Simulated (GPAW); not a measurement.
```
A Ga chain with one atom pushed aside at constant bond length: a series of junct
1.0
     9.00000    0.00000    0.00000
     0.00000    9.00000    0.00000
     0.00000    0.00000   28.01458
Ga
11
Direct
  0.50000 0.50000 0.04551
  0.50000 0.50000 0.13654
  0.50000 0.50000 0.22756
  0.50000 0.50000 0.31858
  0.50000 0.50000 0.40961
  0.53333 0.50000 0.50000
  0.50000 0.50000 0.59039
  0.50000 0.50000 0.68142
  0.50000 0.50000 0.77244
  0.50000 0.50000 0.86346
  0.50000 0.50000 0.95449
# method: GPAW LCAO, PAW setups; Landauer transmission from Green's functions with principal layers (ASE), zero bias
# program: GPAW 26.7.0
# settings of one run: offset 0.3 Å, DZP basis, PBE, grid spacing 0.2 Å, smearing width 0.1 eV, energies (-3, 3, 0.075) eV, broadening 0.0001 eV, 15 k-points along the leads, period 7.65 Å, temperature 300 K, bias (0.1, 0.2, 0.5, 1, 1.5, 2) V
# cost: 5 runs, 3.1 min in all on 1 thread of Arm Neoverse V1, shared host (the runs of this entry)
# notes: The geometry was built from estimated bond lengths and not relaxed, so the numbers describe this model structure. The run had no spin polarisation, so a magnetic state, which chains and small molecules with open shells often have, wasn’t tested. The currents use the zero-bias T(E) throughout, which holds only while the bias is small against the distance to the nearest feature.
# conductance, first and last member: 2.90 and 2.37 G₀
# largest and smallest: 2.90 and 2.37 G₀
```

[Logs are printed without paths, hosts, clocks, repeated set-up lines and the standing remarks that a program may print on its own settings, such as how far it seeks lower states.]

[Hosts, paths, dates, database ids (printed as entryN), source tags and the programs' standing remarks are cut or masked in the printed files.]
